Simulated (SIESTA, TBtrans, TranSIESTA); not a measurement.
# Transport through Sb chain with CO on top of one atom, part 3 of 4

How does Sb chain with CO on top of one atom carry current as the voltage rises? The current runs along the third cell vector; the first and last atoms are layers of the leads.

SIESTA 5.4.2, TranSIESTA 5.4.2 and TBtrans 5.4.2; PBE, numerical atomic orbitals (SZP), PseudoDojo norm-conserving files converted to PSML; Green functions with half-infinite leads (the session's first sound run).

So far, transmission at the Fermi level: step 4 (T(E) at 0 V, case first run) 2.06. Also open channels of the lead: step 4 3.00.

## 6. Transmission and current under bias, bias 0.1 V

This step: PBE, numerical atomic orbitals (SZP), PseudoDojo norm-conserving files converted to PSML; open system by non-equilibrium Green functions (TBtrans 5.4.2).

The transmission is formed anew from the Hamiltonian under bias, and the current is its integral weighted by the difference of the leads' Fermi functions.

Contents of TBT.fdf:

```
TS.Voltage 0.1 eV
%block TBT.k
  1 0 0 0.0
  0 1 0 0.0
  0 0 1 0.0
%endblock TBT.k
%block TBT.Contour.line
  from -2.0125 eV to 2.0125 eV
  delta 0.025 eV
  method mid-rule
%endblock TBT.Contour.line
TBT.T.Bulk true
TBT.DOS.Gf true
TBT.T.Eig 3
TBT.Elecs.Eta 0.0001 eV
TBT.DOS.A true
TBT.Current.Orb true
%include DEV.fdf
```

On the command line:

```console
$ OMP_NUM_THREADS=1 mpirun -n 2 tbtrans TBT.fdf > main.tbt0.1.out
```

Output:

```text
[set-up: chosen lines alone; mixer, timer, moment and ruler lines and repeats of a warning are left out throughout]
                           *  WELCOME TO TBtrans  *
reinit: Reading from file TBT.fdf
reinit: System Label: DEV
tbt: Number of transport k-points = 1
tbt: Electronic temperature (reference)             =  300.0000 K
tbt: Voltage                                        =    0.1000 Volts
tbt:           >> Electrodes <<
tbt: >> Left
tbt:   Chemical shift                               =    0.050000 eV
tbt:   Electronic temperature                       =  300.000000 K
tbt:   Electrode self-energy imaginary Eta          =  0.1000E-03 eV
tbt: >> Right
tbt:   Chemical shift                               =   -0.050000 eV
tbt:   Electronic temperature                       =  300.000000 K
tbt:   Electrode self-energy imaginary Eta          =  0.1000E-03 eV
ts:              >> TBtrans contour <<
 Left principal cell is perfect!
 Right principal cell is perfect!
Region (7): [A]-device
  [ 4 -- 10 ]
  [ 1 -- 3 ]
  [ 4 -- 5 ]
  [ 11 -- 13 ]
  [ 9 -- 10 ]
Region (3): [TRI] device region
tbt: [memory] sum of electrode and sparse: 614.703 kB
tbt: Estimated file size of DEV.TBT.nc: 3.902 MB
[...]
Currents (ensure entire Fermi function window):
Left -> Right, V [V] / I [A]: 0.100000     V / 0.797449E-05 A
Left -> Right, V [V] / P [W]: 0.100000     V / -.398174E-06 W
```

The job ended after 1.6 s (2 MPI ranks of Arm Neoverse V1, shared host; peak memory 0.19 GiB).

Numbers from this step:

| Quantity | Value |
| --- | --- |
| transmission at the Fermi level | 2.060 |
| current | 1.59e-5 A, both spins |

One spin; bias 0.1 V. The transmission by energy, zero at the mean Fermi level:

| energy (eV) | transmission |
| --- | --- |
| -2.000 | 0.959 |
| -1.900 | 0.960 |
| -1.800 | 0.962 |
| -1.700 | 0.963 |
| -1.600 | 0.969 |
| -1.500 | 1.32 |
| -1.400 | 1.46 |
| -1.300 | 1.53 |
| -1.200 | 1.58 |
| -1.100 | 1.63 |
| -1.000 | 1.68 |
| -0.900 | 1.73 |
| -0.800 | 1.78 |
| -0.700 | 1.83 |
| -0.600 | 1.88 |
| -0.500 | 1.93 |
| -0.400 | 1.97 |
| -0.300 | 2.00 |
| -0.200 | 2.03 |
| -0.100 | 2.05 |
| 0.000 | 2.06 |
| 0.050 | 2.06 |
| 0.100 | 2.06 |
| 0.200 | 2.05 |
| 0.300 | 2.03 |
| 0.400 | 2.00 |
| 0.500 | 1.96 |
| 0.600 | 1.92 |
| 0.700 | 1.86 |
| 0.800 | 1.81 |
| 0.900 | 1.74 |
| 1.000 | 1.67 |
| 1.100 | 1.61 |
| 1.200 | 1.54 |
| 1.300 | 1.47 |
| 1.400 | 1.40 |
| 1.500 | 1.34 |
| 1.600 | 1.27 |
| 1.700 | 1.19 |
| 1.800 | 1.08 |
| 1.900 | 0.862 |
| 2.000 | 0.366 |

The current is 15.9 μA for both spins, so I/V is 2.06 G0. TBtrans prints one spin, half of that. By hand: Landauer's sum over the window from -0.05 to 0.05 eV: T at five even points is 2.06, 2.06, 2.06, 2.06, 2.06, Simpson's rule gives a mean of 2.06, and I ≈ 77.48 µS × 2.06 × 0.1 V = 16.0 μA, with sharp Fermi edges.

## 7. The open system under bias, bias 0.2 V

This step: PBE, numerical atomic orbitals (SZP), PseudoDojo norm-conserving files converted to PSML; open system by non-equilibrium Green functions (TranSIESTA 5.4.2).

The bias moves on to 0.2 V from the last converged density.

Contents of DEV.fdf:

```
SystemLabel DEV
NumberOfAtoms 13
NumberOfSpecies 3
%block ChemicalSpeciesLabel
  1 51 Sb
  2 6 C
  3 8 O
%endblock ChemicalSpeciesLabel
LatticeConstant 1.0 Ang
%block LatticeVectors
  9.000000 0.000000 0.000000
  0.000000 9.000000 0.000000
  0.000000 0.000000 30.250000
%endblock LatticeVectors
AtomicCoordinatesFormat Ang
%block AtomicCoordinatesAndAtomicSpecies
  4.500000 4.500000 1.375000 1
  4.500000 4.500000 4.125000 1
  4.500000 4.500000 6.875000 1
  4.500000 4.500000 9.625000 1
  4.500000 4.500000 12.375000 1
  4.500000 4.500000 15.125000 1
  6.370000 4.500000 15.125000 2
  7.530000 4.500000 15.125000 3
  4.500000 4.500000 17.875000 1
  4.500000 4.500000 20.625000 1
  4.500000 4.500000 23.375000 1
  4.500000 4.500000 26.125000 1
  4.500000 4.500000 28.875000 1
%endblock AtomicCoordinatesAndAtomicSpecies
XC.Functional GGA
XC.Authors PBE
PAO.BasisSize SZP
PAO.EnergyShift 0.01 Ry
PAO.SplitNorm 0.15
Mesh.Cutoff 300 Ry
ElectronicTemperature 300 K
Spin non-polarized
MaxSCFIterations 120
SCF.MustConverge true
SCF.DM.Tolerance 0.002
SCF.H.Tolerance 0.03 eV
TS.SCF.DM.Tolerance 0.0001
TS.SCF.H.Tolerance 3.675e-04 Ry
SCF.Mixer.Method Pulay
SCF.Mixer.Weight 0.1
SCF.Mixer.History 4
WriteMullikenPop 1
%block kgrid.MonkhorstPack
  1 0 0 0.0
  0 1 0 0.0
  0 0 5 0.0
%endblock kgrid.MonkhorstPack
%block TS.Elecs
  Left
  Right
%endblock TS.Elecs
%block TS.Elec.Left
  HS ELEC.TSHS
  DM-init bulk
  chemical-potential Left
  semi-inf-direction -A3
  electrode-position 1
  bulk true
  Eta 0.0001 eV
  Out-of-core true
  tbt.Out-of-core false
%endblock TS.Elec.Left
%block TS.Elec.Right
  HS ELEC.TSHS
  DM-init bulk
  chemical-potential Right
  semi-inf-direction +A3
  electrode-position end -1
  bulk true
  Eta 0.0001 eV
  Out-of-core true
  tbt.Out-of-core false
%endblock TS.Elec.Right
%block TS.ChemPots
  Left
  Right
%endblock TS.ChemPots
%block TS.ChemPot.Left
  mu V/2
  contour.eq
    begin
      C-Left
      T-Left
    end
%endblock TS.ChemPot.Left
%block TS.Contour.C-Left
  part circle
  from -50.0 eV + V/2 to -10 kT + V/2
  points 25
  method g-legendre
%endblock TS.Contour.C-Left
%block TS.Contour.T-Left
  part tail
  from prev to inf
  points 10
  method g-fermi
%endblock TS.Contour.T-Left
%block TS.ChemPot.Right
  mu -V/2
  contour.eq
    begin
      C-Right
      T-Right
    end
%endblock TS.ChemPot.Right
%block TS.Contour.C-Right
  part circle
  from -50.0 eV - V/2 to -10 kT - V/2
  points 25
  method g-legendre
%endblock TS.Contour.C-Right
%block TS.Contour.T-Right
  part tail
  from prev to inf
  points 10
  method g-fermi
%endblock TS.Contour.T-Right
TS.Elecs.Neglect.Principal true
TS.Contours.Eq.Pole 2.5 eV
%block TS.Contours.nEq
  neq
%endblock TS.Contours.nEq
%block TS.Contour.nEq.neq
  part line
  from -|V|/2 - 5 kT to |V|/2 + 5 kT
  delta 0.02 eV
  method mid-rule
%endblock TS.Contour.nEq.neq
SaveElectrostaticPotential true
DM.UseSaveDM true
SolutionMethod transiesta
TS.Voltage 0.2 eV
TS.SCF.dQ.Converge false
TS.Contours.nEq.Eta 0.005 eV
```

On the command line:

```console
$ OMP_NUM_THREADS=1 mpirun -n 2 siesta DEV.fdf > main.scf0.2.out
```

Output:

```text
[...]
initatomlists: Number of atoms, orbitals, and projectors:     13   172   219
siesta: k-grid: Number of k-points = 3
ts: Voltage                                         =    0.2000 Volts
Attempting to read DM, EDM from TSDE file... Succeeded...
InitMesh: MESH = 96 x 96 x 320 = 2949120
[...]
iscf     Eharris(eV)        E_KS(eV)     FreeEng(eV)     dDmax    Ef(eV) dHmax(eV)
[...]
ts-scf:    5   -33320.811307   -33320.800684   -33320.800684  0.000754 -4.535159  0.018541
ts-q:    84.122    44.126     0.871    44.126     0.861 -0.190E-01
[...]
ts-q:    84.123    44.126     0.871    44.126     0.861 -0.189E-01
ts-scf:    8   -33320.801167   -33320.800777   -33320.800777  0.000025 -4.535159  0.001085
[...]
SCF Convergence by DM+H criterion
max |DM_out - DM_in|         :     0.0000250378
max |H_out - H_in|      (eV) :     0.0010851137
     Q(TS) - Q(dev)          :    -0.0189245727
SCF cycle converged after 8 iterations
Total charge                  [Q]  :    174.98108
Excess charge                [dQ]  : -1.89246E-02
siesta:         Total =  -27803.415093
siesta:         Fermi =      -4.535159
dhscf: Vacuum level (max, mean) =    0.156208    0.004794 eV
Job completed
```

Wall time 18 s (2 MPI ranks); peak memory 0.76 GiB.

Electrostatic, mean over the points within 1.5 Å of the atoms' projections. The potential energy less that at 0 V, bias 0.2 V by z:

| z (Å) | potential energy less that at 0 V, bias 0.2 V (eV) |
| --- | --- |
| 0 | 0.1000 |
| 1 | 0.0968 |
| 2 | 0.0936 |
| 3 | 0.0906 |
| 4 | 0.0879 |
| 5 | 0.0859 |
| 6 | 0.0856 |
| 7 | 0.0878 |
| 8 | 0.0829 |
| 9 | 0.0595 |
| 10 | 0.0374 |
| 11 | 0.0349 |
| 12 | 0.0465 |
| 13 | 0.0413 |
| 14 | 0.0135 |
| 15 | 0.00279 |
| 16 | -0.00564 |
| 17 | -0.0342 |
| 18 | -0.0482 |
| 19 | -0.0360 |
| 20 | -0.0334 |
| 21 | -0.0502 |
| 22 | -0.0788 |
| 23 | -0.0888 |
| 24 | -0.0868 |
| 25 | -0.0863 |
| 26 | -0.0879 |
| 27 | -0.0905 |
| 28 | -0.0935 |
| 29 | -0.0966 |
| 30 | -0.0998 |

The open region is not held to a fixed charge; it ends 0.019 electron under neutrality, which is small. Over a third of the bias falls in the electrode layers or within 2 Å of them; a longer scattering region was not tried.

## 8. Transmission and current under bias, bias 0.2 V

This step: PBE, numerical atomic orbitals (SZP), PseudoDojo norm-conserving files converted to PSML; open system by non-equilibrium Green functions (TBtrans 5.4.2).

TBT.fdf: that of step 6 with these lines changed.

```diff
@@ -1,2 +1,2 @@
-TS.Voltage 0.1 eV
+TS.Voltage 0.2 eV
 %block TBT.k
```

On the command line:

```console
$ OMP_NUM_THREADS=1 mpirun -n 2 tbtrans TBT.fdf > main.tbt0.2.out
```

Output:

```text
[set-up: chosen lines alone; mixer, timer, moment and ruler lines and repeats of a warning are left out throughout]
                           *  WELCOME TO TBtrans  *
reinit: Reading from file TBT.fdf
reinit: System Label: DEV
tbt: Number of transport k-points = 1
tbt: Electronic temperature (reference)             =  300.0000 K
tbt: Voltage                                        =    0.2000 Volts
tbt:           >> Electrodes <<
tbt: >> Left
tbt:   Chemical shift                               =    0.100000 eV
tbt:   Electronic temperature                       =  300.000000 K
[...]
tbt:   Electronic temperature                       =  300.000000 K
tbt:   Electrode self-energy imaginary Eta          =  0.1000E-03 eV
ts:              >> TBtrans contour <<
 Left principal cell is perfect!
 Right principal cell is perfect!
Region (7): [A]-device
  [ 4 -- 10 ]
  [ 1 -- 3 ]
  [ 4 -- 5 ]
  [ 11 -- 13 ]
  [ 9 -- 10 ]
Region (3): [TRI] device region
tbt: [memory] sum of electrode and sparse: 614.703 kB
tbt: Estimated file size of DEV.TBT.nc: 3.902 MB
[...]
Currents (ensure entire Fermi function window):
Left -> Right, V [V] / I [A]: 0.200000     V / 0.159081E-04 A
Left -> Right, V [V] / P [W]: 0.200000     V / -.158844E-05 W
```

Run time: 1.6 s. Hardware: 2 MPI ranks; peak memory 0.19 GiB.

One spin; bias 0.2 V. Table of transmission by energy, zero at the mean Fermi level:

| energy (eV) | transmission |
| --- | --- |
| -2.000 | 0.959 |
| -1.900 | 0.960 |
| -1.800 | 0.962 |
| -1.700 | 0.965 |
| -1.600 | 0.969 |
| -1.500 | 1.24 |
| -1.400 | 1.48 |
| -1.300 | 1.55 |
| -1.200 | 1.60 |
| -1.100 | 1.64 |
| -1.000 | 1.68 |
| -0.900 | 1.73 |
| -0.800 | 1.78 |
| -0.700 | 1.83 |
| -0.600 | 1.88 |
| -0.500 | 1.92 |
| -0.400 | 1.96 |
| -0.300 | 2.00 |
| -0.200 | 2.03 |
| -0.100 | 2.05 |
| 0.000 | 2.06 |
| 0.050 | 2.06 |
| 0.100 | 2.06 |
| 0.200 | 2.05 |
| 0.300 | 2.03 |
| 0.400 | 2.00 |
| 0.500 | 1.96 |
| 0.600 | 1.92 |
| 0.700 | 1.87 |
| 0.800 | 1.81 |
| 0.900 | 1.74 |
| 1.000 | 1.68 |
| 1.100 | 1.61 |
| 1.200 | 1.54 |
| 1.300 | 1.47 |
| 1.400 | 1.40 |
| 1.500 | 1.34 |
| 1.600 | 1.27 |
| 1.700 | 1.18 |
| 1.800 | 1.05 |
| 1.900 | 0.604 |
| 2.000 | 0.437 |

The current is 31.8 μA for both spins, so I/V is 2.05 G0. TBtrans prints one spin, half of that. By hand: Landauer's sum over the window from -0.1 to 0.1 eV: T at five even points is 2.05, 2.05, 2.06, 2.06, 2.06, Simpson's rule gives a mean of 2.05, and I ≈ 77.48 µS × 2.05 × 0.2 V = 31.8 μA, with sharp Fermi edges.

## 9. Self-consistent junction under bias, bias 0.4 V

This step: PBE, numerical atomic orbitals (SZP), PseudoDojo norm-conserving files converted to PSML; open system by non-equilibrium Green functions (TranSIESTA 5.4.2).

The bias moves on to 0.4 V from the last converged density.

DEV.fdf: that of step 7 with these lines changed.

```diff
@@ -137,3 +137,3 @@
 SolutionMethod transiesta
-TS.Voltage 0.2 eV
+TS.Voltage 0.4 eV
 TS.SCF.dQ.Converge false
```

On the command line:

```console
$ OMP_NUM_THREADS=1 mpirun -n 2 siesta DEV.fdf > main.scf0.4.out
```

Output:

```text
[...]
initatomlists: Number of atoms, orbitals, and projectors:     13   172   219
siesta: k-grid: Number of k-points = 3
ts: Voltage                                         =    0.4000 Volts
Attempting to read DM, EDM from TSDE file... Succeeded...
InitMesh: MESH = 96 x 96 x 320 = 2949120
[...]
iscf     Eharris(eV)        E_KS(eV)     FreeEng(eV)     dDmax    Ef(eV) dHmax(eV)
[...]
ts-scf:    5   -33320.744971   -33320.730571   -33320.730571  0.001608 -4.535159  0.039542
ts-q:    84.125    44.126     0.875    44.126     0.854 -0.196E-01
[...]
ts-q:    84.125    44.126     0.874    44.126     0.855 -0.194E-01
ts-scf:    8   -33320.735422   -33320.733969   -33320.733969  0.000088 -4.535159  0.002605
[...]
SCF Convergence by DM+H criterion
max |DM_out - DM_in|         :     0.0000883781
max |H_out - H_in|      (eV) :     0.0026054371
     Q(TS) - Q(dev)          :    -0.0193724347
SCF cycle converged after 8 iterations
Total charge                  [Q]  :    174.98063
Excess charge                [dQ]  : -1.93724E-02
siesta:         Total =  -27803.348285
siesta:         Fermi =      -4.535159
dhscf: Vacuum level (max, mean) =    0.256210    0.005103 eV
Job completed
```

Elapsed: 18 s, on 2 MPI ranks; peak memory 0.76 GiB.

Electrostatic, mean over the points within 1.5 Å of the atoms' projections. Potential energy less that at 0 V, bias 0.4 V against z:

| z (Å) | potential energy less that at 0 V, bias 0.4 V (eV) |
| --- | --- |
| 0 | 0.200 |
| 1 | 0.194 |
| 2 | 0.187 |
| 3 | 0.181 |
| 4 | 0.176 |
| 5 | 0.172 |
| 6 | 0.171 |
| 7 | 0.174 |
| 8 | 0.165 |
| 9 | 0.121 |
| 10 | 0.0769 |
| 11 | 0.0706 |
| 12 | 0.0942 |
| 13 | 0.0828 |
| 14 | 0.0274 |
| 15 | 0.0104 |
| 16 | -0.00978 |
| 17 | -0.0705 |
| 18 | -0.0991 |
| 19 | -0.0745 |
| 20 | -0.0682 |
| 21 | -0.101 |
| 22 | -0.159 |
| 23 | -0.180 |
| 24 | -0.175 |
| 25 | -0.174 |
| 26 | -0.177 |
| 27 | -0.182 |
| 28 | -0.187 |
| 29 | -0.193 |
| 30 | -0.200 |

The open region is not held to a fixed charge; it ends 0.019 electron under neutrality, which is small. Over a third of the bias falls in the electrode layers or within 2 Å of them; a longer scattering region was not tried.

## 10. Transmission and current under bias, bias 0.4 V

This step: PBE, numerical atomic orbitals (SZP), PseudoDojo norm-conserving files converted to PSML; open system by non-equilibrium Green functions (TBtrans 5.4.2).

TBT.fdf: that of step 8 with these lines changed.

```diff
@@ -1,2 +1,2 @@
-TS.Voltage 0.2 eV
+TS.Voltage 0.4 eV
 %block TBT.k
```

On the command line:

```console
$ OMP_NUM_THREADS=1 mpirun -n 2 tbtrans TBT.fdf > main.tbt0.4.out
```

Output:

```text
[set-up: chosen lines alone; mixer, timer, moment and ruler lines and repeats of a warning are left out throughout]
                           *  WELCOME TO TBtrans  *
reinit: Reading from file TBT.fdf
reinit: System Label: DEV
tbt: Number of transport k-points = 1
tbt: Electronic temperature (reference)             =  300.0000 K
tbt: Voltage                                        =    0.4000 Volts
tbt:           >> Electrodes <<
tbt: >> Left
tbt:   Chemical shift                               =    0.200000 eV
tbt:   Electronic temperature                       =  300.000000 K
[...]
tbt:   Electronic temperature                       =  300.000000 K
tbt:   Electrode self-energy imaginary Eta          =  0.1000E-03 eV
ts:              >> TBtrans contour <<
 Left principal cell is perfect!
 Right principal cell is perfect!
Region (7): [A]-device
  [ 4 -- 10 ]
  [ 1 -- 3 ]
  [ 4 -- 5 ]
  [ 11 -- 13 ]
  [ 9 -- 10 ]
Region (3): [TRI] device region
tbt: [memory] sum of electrode and sparse: 614.703 kB
tbt: Estimated file size of DEV.TBT.nc: 3.902 MB
[...]
Currents (ensure entire Fermi function window):
Left -> Right, V [V] / I [A]: 0.400000     V / 0.314951E-04 A
Left -> Right, V [V] / P [W]: 0.400000     V / -.627846E-05 W
```

The job ended after 1.6 s (2 MPI ranks; peak memory 0.2 GiB).

One spin; bias 0.4 V. The transmission by energy, zero at the mean Fermi level:

| energy (eV) | transmission |
| --- | --- |
| -2.000 | 0.959 |
| -1.800 | 0.964 |
| -1.600 | 0.969 |
| -1.400 | 1.52 |
| -1.200 | 1.65 |
| -1.000 | 1.70 |
| -0.800 | 1.78 |
| -0.600 | 1.87 |
| -0.400 | 1.94 |
| -0.200 | 2.01 |
| 0.000 | 2.04 |
| 0.100 | 2.04 |
| 0.200 | 2.04 |
| 0.400 | 2.00 |
| 0.600 | 1.93 |
| 0.800 | 1.82 |
| 1.000 | 1.69 |
| 1.200 | 1.55 |
| 1.400 | 1.41 |
| 1.600 | 1.25 |
| 1.800 | 0.707 |
| 2.000 | 0.507 |

The current is 63.0 μA for both spins, so I/V is 2.03 G0. TBtrans prints one spin, half of that.

## 11. Self-consistent junction under bias, bias 0.7 V

This step: PBE, numerical atomic orbitals (SZP), PseudoDojo norm-conserving files converted to PSML; open system by non-equilibrium Green functions (TranSIESTA 5.4.2).

The bias moves on to 0.7 V from the last converged density.

DEV.fdf: that of step 9 with these lines changed.

```diff
@@ -137,3 +137,3 @@
 SolutionMethod transiesta
-TS.Voltage 0.4 eV
+TS.Voltage 0.7 eV
 TS.SCF.dQ.Converge false
```

On the command line:

```console
$ OMP_NUM_THREADS=1 mpirun -n 2 siesta DEV.fdf > main.scf0.7.out
```

Output:

```text
[...]
initatomlists: Number of atoms, orbitals, and projectors:     13   172   219
siesta: k-grid: Number of k-points = 3
ts: Voltage                                         =    0.7000 Volts
Attempting to read DM, EDM from TSDE file... Succeeded...
InitMesh: MESH = 96 x 96 x 320 = 2949120
[...]
iscf     Eharris(eV)        E_KS(eV)     FreeEng(eV)     dDmax    Ef(eV) dHmax(eV)
[...]
ts-scf:    8   -33320.556960   -33320.552916   -33320.552916  0.000191 -4.535159  0.005555
ts-q:    84.131    44.126     0.878    44.126     0.844 -0.211E-01
[...]
ts-q:    84.131    44.126     0.878    44.126     0.844 -0.210E-01
ts-scf:   11   -33320.551845   -33320.552442   -33320.552442  0.000026 -4.535159  0.002701
[...]
SCF Convergence by DM+H criterion
max |DM_out - DM_in|         :     0.0000258829
max |H_out - H_in|      (eV) :     0.0027010270
     Q(TS) - Q(dev)          :    -0.0209597029
SCF cycle converged after 11 iterations
Total charge                  [Q]  :    174.97904
Excess charge                [dQ]  : -2.09597E-02
siesta:         Total =  -27803.166757
siesta:         Fermi =      -4.535159
dhscf: Vacuum level (max, mean) =    0.406214    0.004982 eV
Job completed
```

Wall time 22 s (2 MPI ranks); peak memory 0.76 GiB.

Electrostatic, mean over the points within 1.5 Å of the atoms' projections. Potential energy less that at 0 V, bias 0.7 V against z:

| z (Å) | potential energy less that at 0 V, bias 0.7 V (eV) |
| --- | --- |
| 0 | 0.350 |
| 1 | 0.339 |
| 2 | 0.328 |
| 3 | 0.317 |
| 4 | 0.307 |
| 5 | 0.299 |
| 6 | 0.296 |
| 7 | 0.300 |
| 8 | 0.284 |
| 9 | 0.216 |
| 10 | 0.141 |
| 11 | 0.127 |
| 12 | 0.168 |
| 13 | 0.146 |
| 14 | 0.0485 |
| 15 | 0.0274 |
| 16 | -0.0156 |
| 17 | -0.130 |
| 18 | -0.183 |
| 19 | -0.140 |
| 20 | -0.125 |
| 21 | -0.179 |
| 22 | -0.282 |
| 23 | -0.318 |
| 24 | -0.309 |
| 25 | -0.306 |
| 26 | -0.311 |
| 27 | -0.319 |
| 28 | -0.328 |
| 29 | -0.339 |
| 30 | -0.349 |

The open region is not held to a fixed charge; it ends 0.021 electron under neutrality, which is small. Over a third of the bias falls in the electrode layers or within 2 Å of them; a longer scattering region was not tried.

## 12. Comparing the runs

The series side by side:

| bias (V) | excess charge of the open region (e) |
| --- | --- |
| 0.1 | -0.0189 |
| 0.2 | -0.0189 |
| 0.4 | -0.0194 |
| 0.7 | -0.021 |

The runs together. Table of potential energy less that at 0 V by z:

| z (Å) | 0.1 (eV) | 0.2 (eV) | 0.4 (eV) | 0.7 (eV) |
| --- | --- | --- | --- | --- |
| 0 | 0.0500 | 0.1000 | 0.200 | 0.350 |
| 1 | 0.0483 | 0.0968 | 0.194 | 0.339 |
| 2 | 0.0466 | 0.0936 | 0.187 | 0.328 |
| 3 | 0.0451 | 0.0906 | 0.181 | 0.317 |
| 4 | 0.0437 | 0.0879 | 0.176 | 0.307 |
| 5 | 0.0427 | 0.0859 | 0.172 | 0.299 |
| 6 | 0.0425 | 0.0856 | 0.171 | 0.296 |
| 7 | 0.0436 | 0.0878 | 0.174 | 0.300 |
| 8 | 0.0411 | 0.0829 | 0.165 | 0.284 |
| 9 | 0.0292 | 0.0595 | 0.121 | 0.216 |
| 10 | 0.0182 | 0.0374 | 0.0769 | 0.141 |
| 11 | 0.0172 | 0.0349 | 0.0706 | 0.127 |
| 12 | 0.0231 | 0.0465 | 0.0942 | 0.168 |
| 13 | 0.0204 | 0.0413 | 0.0828 | 0.146 |
| 14 | 0.00625 | 0.0135 | 0.0274 | 0.0485 |
| 15 | 6.1e-4 | 0.00279 | 0.0104 | 0.0274 |
| 16 | -0.00260 | -0.00564 | -0.00978 | -0.0156 |
| 17 | -0.0166 | -0.0342 | -0.0705 | -0.130 |
| 18 | -0.0237 | -0.0482 | -0.0991 | -0.183 |
| 19 | -0.0176 | -0.0360 | -0.0745 | -0.140 |
| 20 | -0.0164 | -0.0334 | -0.0682 | -0.125 |
| 21 | -0.0247 | -0.0502 | -0.101 | -0.179 |
| 22 | -0.0387 | -0.0788 | -0.159 | -0.282 |
| 23 | -0.0437 | -0.0888 | -0.180 | -0.318 |
| 24 | -0.0429 | -0.0868 | -0.175 | -0.309 |
| 25 | -0.0427 | -0.0863 | -0.174 | -0.306 |
| 26 | -0.0436 | -0.0879 | -0.177 | -0.311 |
| 27 | -0.0450 | -0.0905 | -0.182 | -0.319 |
| 28 | -0.0466 | -0.0935 | -0.187 | -0.328 |
| 29 | -0.0482 | -0.0966 | -0.193 | -0.339 |
| 30 | -0.0499 | -0.0998 | -0.200 | -0.349 |

(Continued in part 4 of 4.)

[Logs are printed without paths, hosts, clocks, repeated set-up lines and the standing remarks that a program may print on its own settings, such as how far it seeks lower states.]

[Hosts, paths, dates, database ids (printed as entryN), source tags and the programs' standing remarks are cut or masked in the printed files.]

[The hand estimate by Mott's formula is printed only where it lies within 25 % of the full integral.]
